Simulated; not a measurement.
## Lattice dynamics of TiSi (model cell, started as CsCl type)

Aim: the vibrations of TiSi (model cell, started as CsCl type), their spectra, and whether the structure is stable.

Calculated with an electronic-structure code; DFT PBEsol, scalar-relativistic, plane waves, PAW.

The structure was built from a prototype and need not be the compound's stable phase.

## 1. The starting structure

Symmetry: Pm-3m, No. 221, cubic system. Conventional cell: a = 3.068 Å, b = 3.068 Å, c = 3.068 Å, α = 90.00°, β = 90.00°, γ = 90.00°. Nearest to Ti lie 8 Si at 2.66 Å. Nearest to Si lie 8 Ti at 2.66 Å. Farther neighbours are not listed.

Coordinates:

```cif
data_structure
_symmetry_space_group_name_H-M 'Pm-3m'
_symmetry_Int_Tables_number 221
_cell_length_a 3.0683
_cell_length_b 3.0683
_cell_length_c 3.0683
_cell_angle_alpha 90.000
_cell_angle_beta 90.000
_cell_angle_gamma 90.000
_cell_volume 28.89
loop_
_atom_site_label
_atom_site_type_symbol
_atom_site_symmetry_multiplicity
_atom_site_Wyckoff_symbol
_atom_site_fract_x
_atom_site_fract_y
_atom_site_fract_z
_atom_site_occupancy
Ti1 Ti 1 a 0.00000 0.00000 0.00000 1
Si1 Si 1 b 0.50000 0.50000 0.50000 1
```

## 2. Relaxation

The cell and atoms are relaxed, since residual forces and stress would shift the frequencies.

File input.yaml:

```yaml
crystal:
  lattice:
    - [3.06827, 0.0, 0.0]
    - [0.0, 3.06827, 0.0]
    - [0.0, 0.0, 3.06827]
  atoms:
    - { symbol: Ti, position: [0.0, 0.0, 0.0] }
    - { symbol: Si, position: [0.5, 0.5, 0.5] }
kpoints:
  mp_grid: { grid: [12, 12, 12] }
hamiltonian:
  xc: pbesol
scf:
  occupations: { method: gaussian, width: 0.1 }
output:
  forces: true
  stress: true
  eigenvalues: true
  write_density: true
  write_potential: true
  elf: true
  volumetric_format: npy
relax:
  adjacent_minimum: "off"
  f_tol: 0.005
  max_steps: 80
  cell: { stress_tol: 0.05 }
```

The run is started by

```bash
$ dft run input.yaml --threads 4 --pin off --max-ram 7168MiB --backend cpu --events-out ev --progress --plain --runs-dir out
```

Numbers of over 12 decimals in the logs are rounded to 6 here.

Log:

```text
Engine: dft, aarch64-unknown-linux-gnu
Pseudopotentials: kind: paw
Pseudopotential: Ti, paw, valence charge 12, recommended cutoff 420 eV (normal), Ti.paw
Pseudopotential: Si, paw, valence charge 4, recommended cutoff 420 eV (normal), Si.paw
Functional definition: PBEsol
  exchange = pbesol_x
  correlation = pbesol_c
Crystal: 2 atoms, lattice volume = 28.886 Å³
Basis set: ecut = 420 eV, 587 PW (Γ), exchange–correlation on 48×48×48 points (8 copies of the dense FFT grid, shifted against one another)
Bands: 12, of which v1, the nominal top of the filled ones, is band 8 counted from 1 (7 counted from 0)
Symmetry: 48 space group operations
Space group: Pm-3m (ITA 221), of the structure as read, at distance tolerance 3.1e-5 Å
k-points: 84 of 1728
Non-local potential: Ti, projectors of the file, l = 0: 3, l = 1: 2, l = 2: 3, l = 3: 1
Non-local potential: Si, projectors of the file, l = 0: 2, l = 1: 2, l = 2: 2
PAW form: soft (Blöchl's): semilocal exchange-correlation on the pseudo side does not see the compensation charge
PAW frozen core: Ti, regenerated for the run's functional, and the local potential with it (the file was generated under x = pbe(κ = 0.804, μ = 0.219515), c = pbe(β = 0.066725))
PAW frozen core: Si, regenerated for the run's functional, and the local potential with it (the file was generated under x = pbe(κ = 0.804, μ = 0.219515), c = pbe(β = 0.066725))
PAW one-centre angular grid: Ti, 590 points (default); XC on 64 Gauss nodes
PAW one-centre angular grid: Si, 110 points (default); XC on 64 Gauss nodes
Initial density: superposition of atomic densities (neutral atoms: chi_scale 0, normalization atom), corrected by the library's trained network
Initial wavefunctions: pseudopotential atomic-orbital guess
Functional: x = pbesol(κ = 0.804, μ = 0.123457), c = pbesol(β = 0.046)
SCF iter   1: F=—  HF=-3096.103686 eV  |F-HF|=—  |Δ(HF+E_count)|=         —  Δρ=5.42e-3  dr2=1.46e-2  ethr=1.77e-3  ⟨swp⟩=5.0  Hψ=5320  notcnv=0
preconditioner: auto → none  [metal: Δε(μ)=0.027 eV  Ē_g=6.075 eV  σ=0.100 eV  W_gap=0.15  n_scr=6 (ndim 8)  ℏωp=19.5 eV  f_vac=0.000  D(μ)=3.12/eV (n_scr^D=32)  sad-step TF]
SCF iter   2: F=—  HF=-3096.102169 eV  |F-HF|=—  |Δ(HF+E_count)|=   1.52e-3  Δρ=4.07e-3  dr2=9.00e-3  ethr=9.11e-5  ⟨swp⟩=1.0  Hψ=1680  notcnv=0
SCF iter   3: F=—  HF=-3096.100311 eV  |F-HF|=—  |Δ(HF+E_count)|=   1.86e-3  Δρ=7.53e-4  dr2=9.94e-5  ethr=5.62e-5  ⟨swp⟩=2.0  Hψ=1200  notcnv=0
SCF iter   4: F=—  HF=-3096.100307 eV  |F-HF|=—  |Δ(HF+E_count)|=   4.12e-6  Δρ=1.44e-4  dr2=1.32e-6  ethr=6.21e-7  ⟨swp⟩=2.5  Hψ=1559  notcnv=0
iter 5 did not close the SCF: its close was put off for the readings that it lacked (scf_convergence_deferred on its scf_iter line)
SCF iter   5: F=-3096.100307 eV  HF=-3096.100307 eV  |F-HF|=3.03e-8  |Δ(HF+E_count)|=   2.79e-7  Δρ=1.13e-5  dr2=4.67e-8  ethr=8.23e-9  ⟨swp⟩=2.2  Hψ=1360  notcnv=0
SCF iter   6: F=-3096.100307 eV  HF=-3096.100307 eV  |F-HF|=1.91e-10  |Δ(HF+E_count)|=   6.98e-9  Δρ=1.31e-6  dr2=3.99e-10  ethr=2.92e-10  ⟨swp⟩=4.9  Hψ=4870  notcnv=0
SCF 1 converged in 6 iterations: F = -3096.100307 eV  dr2 = 3.99e-10
  greatest PAW one-centre occupation: 0.999 electrons in one spin orbital (limit 2), on the Ti atom at site 0 (counted from 0), in its partial waves of l = 0
relax step   1: F+E_penalty+E_count = -3096.10030731 eV  Δ(F+E_penalty+E_count) = +0.000e0 eV  max|allowed force component| = 2.712e-31 eV/Å  Δτ_max = 0.0000 Å  P = +1.445 GPa  Ω = 28.886 Å³  (6 SCF iters, dr2 threshold 1.00e-7 eV, accepted)
Crystal: 2 atoms, lattice volume = 29.231 Å³
Initial density: handed on by an earlier stage of this run
Initial wavefunctions: those handed on with the density
iter 1 solved again at ethr=5.63e-7 eV; its pass at ethr=3.10e-3 eV (dr2=9.00e-5 eV) is discarded
SCF iter   1: F=—  HF=-3096.101562 eV  |F-HF|=—  |Δ(HF+E_count)|=         —  Δρ=4.38e-4  dr2=6.89e-5  ethr=5.63e-7  ⟨swp⟩=2.0  Hψ=6538  notcnv=0
preconditioner: auto → none  [metal: Δε(μ)=0.027 eV  Ē_g=6.043 eV  σ=0.100 eV  W_gap=0.15  n_scr=6 (ndim 8)  ℏωp=19.4 eV  f_vac=0.000  D(μ)=3.17/eV (n_scr^D=32)]
SCF iter   2: F=—  HF=-3096.101557 eV  |F-HF|=—  |Δ(HF+E_count)|=   5.30e-6  Δρ=1.66e-4  dr2=8.43e-6  ethr=4.31e-7  ⟨swp⟩=2.0  Hψ=1242  notcnv=0
iter 3 did not close the SCF: its close was put off for the readings that it lacked (scf_convergence_deferred on its scf_iter line)
SCF iter   3: F=-3096.101556 eV  HF=-3096.101556 eV  |F-HF|=7.04e-8  |Δ(HF+E_count)|=   7.21e-7  Δρ=1.22e-5  dr2=1.51e-8  ethr=5.27e-8  ⟨swp⟩=2.0  Hψ=1297  notcnv=0
iter 4 did not close the SCF: its close was put off for the readings that it lacked (scf_convergence_deferred on its scf_iter line)
SCF iter   4: F=-3096.101556 eV  HF=-3096.101556 eV  |F-HF|=3.69e-9  |Δ(HF+E_count)|=   7.49e-8  Δρ=4.38e-6  dr2=5.56e-9  ethr=9.45e-11  ⟨swp⟩=2.0  Hψ=1697  notcnv=0
iter 5 did not close the SCF: its close was put off for the readings that it lacked (scf_convergence_deferred on its scf_iter line)
SCF iter   5: F=-3096.101556 eV  HF=-3096.101556 eV  |F-HF|=3.46e-11  |Δ(HF+E_count)|=  5.33e-10  Δρ=4.08e-7  dr2=2.94e-11  ethr=3.48e-11  ⟨swp⟩=2.8  Hψ=1555  notcnv=0
SCF iter   6: F=-3096.101556 eV  HF=-3096.101556 eV  |F-HF|=0.00e0  |Δ(HF+E_count)|=  2.18e-11  Δρ=3.19e-8  dr2=8.27e-14  ethr=1.00e-12  ⟨swp⟩=4.0  Hψ=3865  notcnv=0
SCF 2 converged in 6 iterations: F = -3096.101556 eV  dr2 = 8.27e-14
relax step   2: F+E_penalty+E_count = -3096.10155599 eV  Δ(F+E_penalty+E_count) = -1.249e-3 eV  max|allowed force component| = 1.479e-31 eV/Å  Δτ_max = 0.0000 Å  P = -0.224 GPa  Ω = 29.231 Å³  energy of the carried Pulay correction = -5.054e-5 eV  (6 SCF iters, dr2 threshold 2.00e-7 eV, accepted)
Crystal: 2 atoms, lattice volume = 29.184 Å³
iter 1 solved again at ethr=9.45e-9 eV; its pass at ethr=3.10e-3 eV (dr2=1.51e-6 eV) is discarded
SCF iter   1: F=—  HF=-3096.101587 eV  |F-HF|=—  |Δ(HF+E_count)|=         —  Δρ=5.81e-5  dr2=1.20e-6  ethr=9.45e-9  ⟨swp⟩=2.0  Hψ=6298  notcnv=0
preconditioner: auto → none  [metal: Δε(μ)=0.025 eV  Ē_g=6.051 eV  σ=0.100 eV  W_gap=0.14  n_scr=6 (ndim 8)  ℏωp=19.4 eV  f_vac=0.000  D(μ)=3.16/eV (n_scr^D=32)]
SCF iter   2: F=—  HF=-3096.101596 eV  |F-HF|=—  |Δ(HF+E_count)|=   9.35e-6  Δρ=2.22e-5  dr2=1.51e-7  ethr=7.52e-9  ⟨swp⟩=2.0  Hψ=1255  notcnv=0
iter 3 did not close the SCF: its close was put off for the readings that it lacked (scf_convergence_deferred on its scf_iter line)
SCF iter   3: F=-3096.101596 eV  HF=-3096.101596 eV  |F-HF|=1.19e-9  |Δ(HF+E_count)|=   1.37e-8  Δρ=1.57e-6  dr2=2.35e-10  ethr=9.42e-10  ⟨swp⟩=2.0  Hψ=1298  notcnv=0
iter 4 did not close the SCF: its close was put off for the readings that it lacked (scf_convergence_deferred on its scf_iter line)
SCF iter   4: F=-3096.101596 eV  HF=-3096.101596 eV  |F-HF|=6.41e-11  |Δ(HF+E_count)|=   1.24e-9  Δρ=5.77e-7  dr2=9.93e-11  ethr=1.47e-12  ⟨swp⟩=2.0  Hψ=1698  notcnv=0
iter 5 did not close the SCF: its close was put off for the readings that it lacked (scf_convergence_deferred on its scf_iter line)
SCF iter   5: F=-3096.101596 eV  HF=-3096.101596 eV  |F-HF|=9.09e-13  |Δ(HF+E_count)|=  7.28e-12  Δρ=4.96e-8  dr2=3.54e-13  ethr=1.00e-12  ⟨swp⟩=2.2  Hψ=1221  notcnv=0
SCF iter   6: F=-3096.101596 eV  HF=-3096.101596 eV  |F-HF|=0.00e0  |Δ(HF+E_count)|=    0.00e0  Δρ=5.11e-9  dr2=4.59e-15  ethr=1.00e-12  ⟨swp⟩=3.1  Hψ=3645  notcnv=0
SCF 3 converged in 6 iterations: F = -3096.101596 eV  dr2 = 4.59e-15
relax step   3: F+E_penalty+E_count = -3096.10159608 eV  Δ(F+E_penalty+E_count) = -4.008e-5 eV  max|allowed force component| = 3.451e-31 eV/Å  Δτ_max = 0.0000 Å  P = -0.003 GPa  Ω = 29.184 Å³  energy of the carried Pulay correction = -4.372e-5 eV  (6 SCF iters, dr2 threshold 1.25e-7 eV, accepted)
Initial wavefunctions: pseudopotential atomic-orbital guess (no wavefunctions were taken with the density)
iter 1 solved again at ethr=6.00e-9 eV; its pass at ethr=3.10e-3 eV (dr2=9.60e-7 eV) is discarded
SCF iter   1: F=—  HF=-3096.101633 eV  |F-HF|=—  |Δ(HF+E_count)|=         —  Δρ=6.83e-6  dr2=1.58e-9  ethr=6.00e-9  ⟨swp⟩=3.0  Hψ=8396  notcnv=0
SCF iter   2: F=—  HF=-3096.101642 eV  |F-HF|=—  |Δ(HF+E_count)|=   9.60e-6  Δρ=3.39e-6  dr2=3.57e-10  ethr=9.89e-12  ⟨swp⟩=2.1  Hψ=1609  notcnv=0
iter 3 did not close the SCF: its close was put off for the readings that it lacked (scf_convergence_deferred on its scf_iter line)
SCF iter   3: F=-3096.101642 eV  HF=-3096.101642 eV  |F-HF|=3.64e-12  |Δ(HF+E_count)|=   1.07e-9  Δρ=2.22e-7  dr2=7.85e-12  ethr=2.23e-12  ⟨swp⟩=2.0  Hψ=1617  notcnv=0
iter 4 did not close the SCF: its close was put off for the readings that it lacked (scf_convergence_deferred on its scf_iter line)
SCF iter   4: F=-3096.101642 eV  HF=-3096.101642 eV  |F-HF|=1.36e-12  |Δ(HF+E_count)|=  9.09e-13  Δρ=6.79e-8  dr2=5.22e-13  ethr=1.00e-12  ⟨swp⟩=1.0  Hψ=1008  notcnv=0
iter 5 did not close the SCF: its close was put off for the readings that it lacked (scf_convergence_deferred on its scf_iter line)
SCF iter   5: F=-3096.101642 eV  HF=-3096.101642 eV  |F-HF|=9.09e-13  |Δ(HF+E_count)|=  4.55e-13  Δρ=1.75e-8  dr2=2.22e-14  ethr=1.00e-12  ⟨swp⟩=1.0  Hψ=1008  notcnv=0
iter 6 did not close the SCF: its close was put off for the readings that it lacked (scf_convergence_deferred on its scf_iter line)
SCF iter   6: F=-3096.101642 eV  HF=-3096.101642 eV  |F-HF|=4.55e-13  |Δ(HF+E_count)|=  4.55e-13  Δρ=2.27e-9  dr2=8.62e-16  ethr=1.00e-12  ⟨swp⟩=1.0  Hψ=1008  notcnv=0
SCF iter   7: F=-3096.101642 eV  HF=-3096.101642 eV  |F-HF|=4.55e-13  |Δ(HF+E_count)|=  9.09e-13  Δρ=3.35e-10  dr2=4.16e-17  ethr=1.00e-12  ⟨swp⟩=2.0  Hψ=2573  notcnv=0
SCF 4 converged in 7 iterations: F = -3096.101642 eV  dr2 = 4.16e-17
relax step   4: F+E_penalty+E_count = -3096.10164231 eV  Δ(F+E_penalty+E_count) = -4.623e-5 eV  max|allowed force component| = 4.273e-31 eV/Å  Δτ_max = 0.0000 Å  P = -0.001 GPa  Ω = 29.184 Å³  stress off target by 6.54e-4 GPa  SCF on the basis re-selected at this cell (its energy is not comparable with the rows above)  (7 SCF iters)
basis re-selected at this cell: Δ(F+E_penalty+E_count) = -4.623e-5 eV, ΔP = +0.003 GPa vs the last step (what re-selecting the basis moved, of the pressure what is left beyond the Pulay correction that the steps carried, after the strain that the cell walked since its last selection, with what the two solves' SCF thresholds leave and, on support functions, any second-order correction that the steps lacked; it is no m [...]
SCF converged after 7 iterations
Free energy (F): -3096.101642 eV
Harris-Foulkes:  -3096.101642 eV  (|F-HF|=4.55e-13)
Internal energy: -3096.085825 eV  (E = F + TS)
E sigma→0 (E₀):  -3096.093734 eV
Entropy (-TS):   -0.015817 eV (-7.909 meV/atom)
Fermi energy:    13.263503 eV
--- Per-component energies (eV) ---
  E_band       = -127.370866
  E_kinetic    = 316.728563
  E_local      = -928.518933  (includes V_loc(G=0)·N_el)
  E_nonlocal   = 35.766445
  E_hartree    = 396.744560
  E_xc         = -153.536999
  E_vxc        = -171.163612  (∫ρ·V_xc dr)
  E_paw        = -1521.800797  (= ΣΔE_a)
  E_vpaw       = -173.672566  (= ΣTr[D̂ρ^β])
  E_aug_tail   = 0.000117  (compensation charges beyond the density's cutoff)
  E_ewald      = -1241.639727
  E_core_change = 0.170945  (= ΣΔE_core)
  E_smearing   = -0.015817  (= −TS)
  E_closure    = -0.000000  (closes the sum)
  Σ components = -3096.101642   (vs F -3096.101642, Δ=0.00e0)
--- Forces (eV/Å), atoms counted from 1 ---
  atom   1  Ti    -0.00000000    -0.00000000    -0.00000000
  atom   2  Si    -0.00000000     0.00000000    -0.00000000
  max |Σ_I F_I| component: 7.23e-31 eV/Å
--- Stress (GPa, compression-positive) ---
       -0.000654      -0.000000       0.000000
       -0.000000      -0.000654       0.000000
        0.000000       0.000000      -0.000654
  P = ⅓ Tr σ = -0.0007 GPa (-0.007 kbar)
--- Band table (eV; the first three rows and the last of 84) ---
  k-point 0: bands = [... 4 lower, 1.8195, 11.6325, 11.6325, 15.3751, 15.3751, 15.3751, 15.8561, 15.8561]
  k-point 1: bands = [... 4 lower, 1.9331, 11.4712, 11.6925, 14.8240, 14.8240, 15.3931, 15.6162, 16.4817]
  k-point 2: bands = [... 4 lower, 2.2679, 10.8873, 11.8642, 14.1785, 14.1785, 15.3475, 15.4428, 17.3582]
  k-point 83: bands = [... 4 lower, 8.8839, 8.8839, 8.8839, 9.8583, 16.2650, 16.2650, 16.2650, 16.6060]
--- Relaxed structure (3 steps of the walk, 3 accepted, 1 SCFs on fresh bases) ---
  F+E_penalty+E_count = -3096.10164231 eV   max|allowed force component| = 4.273e-31 eV/Å   (the final SCF, on the basis selected at the relaxed cell)
  cell:  # Å, volume = 29.1842 Å³
    - [3.078808, 0, 0]
    - [0, 3.078808, 0]
    - [0, 0, 3.078808]
  atoms:
    - { symbol: Ti, position: [0, 0, 0] }
    - { symbol: Si, position: [0.500000, 0.500000, 0.500000] }
```

Run time: 2.2 s. Hardware: 4 threads of Arm Neoverse V2, shared host; peak memory 0.35 GiB.

Relaxation path:

```csv
step,energy less that of the first step (eV),largest force component (eV/Å),pressure (GPa),volume (Å³)
1,0.0000,0.0000,1.44,28.89
2,-0.0012,0.0000,-0.22,29.23
3,-0.0013,0.0000,0.00,29.18
4*,-0.0013,0.0000,0.00,29.18
```

Relaxation steps marked * repeat the geometry before them on a plane-wave basis chosen anew for their cell, so energy and pressure can jump there.

The run keeps the 48 symmetry operations that it works with, so distortions that break them were not tested.

| conventional cell, symmetrised | before | after | change |
| --- | --- | --- | --- |
| a (Å) | 3.068 | 3.079 | +0.3 % |
| b (Å) | 3.068 | 3.079 | +0.3 % |
| c (Å) | 3.068 | 3.079 | +0.3 % |
| volume (Å³/atom) | 14.44 | 14.59 | +1.0 % |

Final coordinates:

```xyz
2
Lattice="3.0788 0.0000 0.0000 0.0000 3.0788 0.0000 0.0000 0.0000 3.0788" Properties=species:S:1:pos:R:3 pbc="T T T"
Ti    0.0000    0.0000    0.0000
Si    1.5394    1.5394    1.5394
```

Numbers from this step:

* pressure: -6.54e-4 GPa
* volume per atom: 14.59 Å³
* gap on the k-mesh: 0 eV

Electrostatic potential energy in the ac plane at fractional y = 0.000, with atoms of Ti within 0.2 Å of it. With pseudopotentials it is smooth inside the atoms' cores, unlike the true potential.

Ten even steps from '0' (-25 eV) to '9' (15 eV):
```
0001368999863100
0002479999974200
1124689999986421
3346899999998643
6678999999999876
8899999999999998
9999999999999999
9999999999999999
9999999999999999
8899999999999998
6678999999999876
3346899999998643
1124689999986421
0002479999974200
0001368999863100
0001368999863100
```
Columns run along a (3.1 Å; values clipped at the 3rd and 97th percentile), rows up along c (3.1 Å). Atoms in or near the plane, at fractional coordinates: Ti at (0.00, 0.00).

Valence density in the ac plane at fractional y = 0.000, with atoms of Ti within 0.2 Å of it. It is the smooth field of the valence electrons, not physical close to the nuclei.

Values in e/Å³, 16 rows by 16 columns:
```
10  9  7  3  1  0  0  0  0  0  0  0  1  3  7  9
 8  7  5  2  1  0  0  0  0  0  0  0  1  2  5  7
 4  3  2  1  0  0  0  0  0  0  0  0  0  1  2  3
 1  1  1  0  0  0  0  0  0  0  0  0  0  0  1  1
 0  0  0  0  0  0  0  0  0  0  0  0  0  0  0  0
 0  0  0  0  0  0  0  0  0  0  0  0  0  0  0  0
 0  0  0  0  0  0  0  0  0  0  0  0  0  0  0  0
 0  0  0  0  0  0  0  0  0  0  0  0  0  0  0  0
 0  0  0  0  0  0  0  0  0  0  0  0  0  0  0  0
 0  0  0  0  0  0  0  0  0  0  0  0  0  0  0  0
 0  0  0  0  0  0  0  0  0  0  0  0  0  0  0  0
 1  1  1  0  0  0  0  0  0  0  0  0  0  0  1  1
 4  3  2  1  0  0  0  0  0  0  0  0  0  1  2  3
 8  7  5  2  1  0  0  0  0  0  0  0  1  2  5  7
10  9  7  3  1  0  0  0  0  0  0  0  1  3  7  9
10 10  8  4  1  0  0  0  0  0  0  0  1  4  8 10
```
Columns run along a (3.1 Å), rows up along c (3.1 Å). Atoms in or near the plane, at fractional coordinates: Ti at (0.00, 0.00).

ELF in the ac plane at fractional y = 0.000, with atoms of Ti within 0.2 Å of it. It is the smooth field of the valence electrons, not physical close to the nuclei.

Ten even steps from '_' (0.00) to '@' (0.69):
```
..--##@@**::::==++==::::**@@##--
**##@@%%==::::==++==::::==%%@@##
@@@@%%++::..::==++==::..::++%%@@
##**==::..::--++++++--::..::==**
--::::..::--==++**++==--::..::::
::::::::--==++******++==--::::::
========++++**********++++======
++++++++++**************++++++++
========++++**********++++======
::::::::--==++******++==--::::::
--::::..::--==++**++==--::..::::
##**==::..::--++++++--::..::==**
@@@@%%++::..::==++==::..::++%%@@
**##@@%%==::::==++==::::==%%@@##
..--##@@**::::==++==::::**@@##--
__..**@@##--::==++==::--##@@**..
```
Columns run along a (3.1 Å), rows up along c (3.1 Å). Atoms in or near the plane, at fractional coordinates: Ti at (0.00, 0.00).

In this step the volume went from 14.44 to 14.59 Å³/atom.

(Continued in part 2 of 3.)

[Logs are printed without paths, hosts, clocks, repeated set-up lines and the standing remarks that a program may print on its own settings, such as how far it seeks lower states.]

[Hosts, paths, dates, database ids (printed as entryN), source tags and the programs' standing remarks are cut or masked in the printed files.]
